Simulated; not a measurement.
# One crystal, many levels of theory: HfS2/HfS2/HfS2 (1T multilayer), part 2 of 2

What gap does each level of theory give for HfS2/HfS2/HfS2 (1T multilayer), and in what time?

Density functionals, hybrids and G0W0, plane waves, PAW. Known limits of the many-body steps: finite bands, screening cutoff and k mesh; no spin-orbit coupling in G0W0; screening cutoff under 40 eV in some runs.

So far. Step 3 (PBE+SOC on the 6×6×1 mesh): Over mesh and listed points the gap is 1.040 eV, from k = Γ to k = (0.500, 0.000, 0.000). The least direct gap found is 1.910 eV, at k = Γ. PBE+SOC against PBE: 1.040 − 1.103 = −0.063 eV, with the same mesh, set of files (read in its fully relativistic form for the spin-orbit run) and cutoff, and both edges at the same k points.

## (5) G0W0@PBE, 6×6×1 mesh, 783 empty bands, screening to 70 eV, PAW set soft_1 files

G0W0 replaces the xc potential by a self-energy built once from the orbitals of the start. Levels are corrected in the window of bands that the input names, at points of the mesh.

This step: G0W0 on PBE, plane waves, PAW; PAW set soft_1.

Input file input.yaml:

```yaml
crystal:
  lattice:
    - [3.6143115939, 0.0, 0.0]
    - [-1.8071557969, 3.1300856575, 0.0]
    - [0.0, 0.0, 52.1]
  atoms:
    - { symbol: Hf, position: [0.0, 0.0, 0.3890936916] }
    - { symbol: S, position: [0.3333333333, 0.6666666667, 0.4169792864] }
    - { symbol: S, position: [0.6666666667, 0.3333333333, 0.3611506974] }
    - { symbol: Hf, position: [0.0, 0.0, 0.5] }
    - { symbol: S, position: [0.3333333333, 0.6666666667, 0.5278709897] }
    - { symbol: S, position: [0.6666666667, 0.3333333333, 0.4721290103] }
    - { symbol: Hf, position: [0.0, 0.0, 0.6109063084] }
    - { symbol: S, position: [0.3333333333, 0.6666666667, 0.6388493026] }
    - { symbol: S, position: [0.6666666667, 0.3333333333, 0.5830207136] }
  periodic: [true, true, false]
kpoints:
  mp_grid: { grid: [6, 6, 1] }
hamiltonian:
  xc: pbe
  pseudopotentials: { kind: paw, paw: { folder: soft_1 } }
scf:
  occupations: { method: fixed }
  convergence: { dr2_threshold: 1.0e-10 }
gw:
  n_empty_bands: 783
  ecut_chi: 70.0
  qp_bands: [v3, c3]
  qp_kpoints: band_edges
  screening: { model: contour_deformation }
```

Launch:

```sh
$ dft run input.yaml --threads 3 --pin off --max-ram 92160MiB --backend cuda --events-out ev --progress --plain --runs-dir out --devices 1 --max-vram 13GiB
```

Numbers of over 12 decimals in the logs are rounded to 6 here.

The program printed:

```text
GPUs: using 1 of 1 available (devices: 1).
[...]
GPU FFT provider: cuFFT
GPU libraries: cuBLAS 13.8.2, cuFFT 12.4.0, cuSOLVER 12.3.4
Crystal: 9 atoms, lattice volume = 589.413 Å³
Basis set: ecut = 420 eV, 11395 PW (Γ)
Bands: 69, of which v1, the nominal top of the filled ones, is band 57 counted from 1 (56 counted from 0)
Symmetry: 12 space group operations
[...]
k-points: 7 of 36
[...]
3    56     -7.3136   -18.6910     2.3608   -15.8617  0.7310    -7.7886    -7.7820  root *
     3    57     -7.2504   -18.2273     2.3192   -15.4758  0.7245    -7.6887    -7.6827  root *
     3    58     -5.2097   -10.2123    -3.7789   -14.4893  0.7512    -4.7057    -4.7117  root *
     3    59     -5.1391   -10.3423    -3.7305   -14.6018  0.7472    -4.6028    -4.6100  root *
     3    60     -5.1064   -10.3972    -3.7355   -14.6491  0.7490    -4.5834    -4.5900  root *
[key lines of the parts left out:]
SCF converged after 15 iterations
Free energy (F): -52592.989100 eV
Fermi energy:    -6.312496 eV
```

Wall time 42 s (1 × NVIDIA H100 80GB HBM3 (shared by 6 runs) with 3 threads of AMD EPYC 7R13 (Zen 3), shared host); peak memory 3.1 GiB.

This step gave:

- bands summed: 840
- plane waves in the screening matrix: 845
- G0W0 gap over the corrected points: 1.969 eV
- k of the valence top: 0, 0, 0
- k of the conduction bottom: 0, -0.5, 0
- starting gap on the mesh: 1.103 eV
- Z at the valence top: 0.7399
- Z at the conduction bottom: 0.7512
- least direct G0W0 gap over the corrected points: 2.867 eV

Over 4 of 7 irreducible mesh points the G0W0 gap is 1.969 eV, from k = Γ to k = (0.000, -0.500, 0.000). The PBE gap of this run on the mesh is 1.103 eV. The two states that bound the G0W0 gap lie that far apart at the start, so the correction of the gap is 1.969 − 1.103 = +0.866 eV. The program's warnings for this run: eigensolver not converged.

## (6) All levels together

Each gap is the least one over the points named; times are wall times on shared hosts, not benchmarks. A G0W0 time includes the run's own self-consistent start. Runs with listed points see these and the mesh alone, so an edge that moves elsewhere is missed. Rows marked * are further runs, not shown as steps, whose inputs differ from the G0W0 step on the same start in the columns given; solver thresholds can differ too. Symmetry makes (0.500, 0.000, 0.000) and (0.000, -0.500, 0.000) one point.

```csv
level,mesh,"files, cutoff","bands summed, screening",points,gap (eV),valence top,conduction bottom,least direct gap (eV),time
PBE,6×6×1,"soft_1 PAW, 420 eV",-,mesh and path,1.103,Γ,"(0.500, 0.000, 0.000)",1.915,7.7 s
PBE+SOC,6×6×1,"soft_1 PAW, 420 eV",-,mesh and listed points,1.040,Γ,"(0.500, 0.000, 0.000)",1.910,9.5 s
HSE06,6×6×1,"soft_1 PAW, 420 eV",-,mesh and listed points,1.933,Γ,"(0.500, 0.000, 0.000)",2.833,53 s
G0W0@PBE*,6×6×1,"soft_1 PAW, 420 eV","370, 38 eV",4 of 7 irreducible mesh points,1.898,Γ,"(0.000, -0.500, 0.000)",2.832,35 s
G0W0@PBE,6×6×1,"soft_1 PAW, 420 eV","840, 70 eV",4 of 7 irreducible mesh points,1.969,Γ,"(0.000, -0.500, 0.000)",2.867,42 s
```

## (7) Summary of results

| Property | Result |
| --- | --- |
| PBE, over mesh and path | 1.103 eV |
| PBE+SOC, over mesh and listed points | 1.040 eV |
| HSE06, over mesh and listed points | 1.933 eV |
| G0W0@PBE (840 bands, 6×6×1), over 4 of 7 irreducible mesh points | 1.969 eV |
| known limits | finite bands, screening cutoff and k mesh; no spin-orbit coupling in G0W0; screening cutoff under 40 eV in some runs |

**Reading.** The rows run from 1.040 eV (PBE+SOC) to 1.969 eV (G0W0@PBE (840 bands, 6×6×1)). They differ in bands and screening cutoff of G0W0 and the points over which the gap was sought as well as in level, so only pairs that share these are like for like. PBE+SOC against PBE: 1.040 − 1.103 = −0.063 eV, with the same mesh, set of files (read in its fully relativistic form for the spin-orbit run) and cutoff, and both edges at the same k points. The spin-orbit run sees mesh and listed points alone, so its gap is an upper bound: the coupling can move an edge off these points, and the change over the zone, its sign included where it is small, is not known. HSE06 against PBE: 1.933 − 1.103 = +0.830 eV, with the same mesh, files and cutoff, and both edges at the same k points. G0W0@PBE (840 bands, 6×6×1) moves the gap of its own start on the mesh by 1.969 − 1.103 = +0.866 eV, between the same two levels. Both edges that PBE shows over mesh and path lie at k points where levels were corrected. Levels at other points were not corrected, so a lower G0W0 gap elsewhere in the zone is not ruled out. What spin-orbit coupling does to the G0W0 levels was not computed, so no sum with the G0W0 gap is formed. For G0W0@PBE: from 370 bands and 38 eV to 840 bands and 70 eV the gap moves by 1.969 − 1.898 = +0.071 eV; bands and screening cutoff rise together, so their parts are not told apart. Two runs can't test a law of convergence, so the limit is not known. For G0W0@PBE (840 bands, 6×6×1): the program's warnings for this run: eigensolver not converged. The G0W0 runs are scalar-relativistic. No pair of G0W0 runs that differ in the mesh alone is shown (6×6×1 is a supercell whose nearest images lie 22 Å apart), so the error from the mesh is not known here. G0W0 is shown with one set of atomic data (soft_1 PAW), so the error from the files is not known here. A screening cutoff under 40 eV is crude: G0W0@PBE with 370 bands at 38 eV.

[Paths, hosts, dates, memory and timing lines, banners, echoed tables and standing remarks are left out of the program output.]

[Logs are printed without paths, hosts, clocks, repeated set-up lines and the standing remarks that a program may print on its own settings, such as how far it seeks lower states.]

[Runs of the session that timed out or met a known fault of the program may be left out.]

[Cells called generated may have been cut or substituted from an entry of the Crystallography Open Database or the Materials Project.]

[Hosts, paths, dates, database ids (printed as entryN), source tags and the programs' standing remarks are cut or masked in the printed files.]
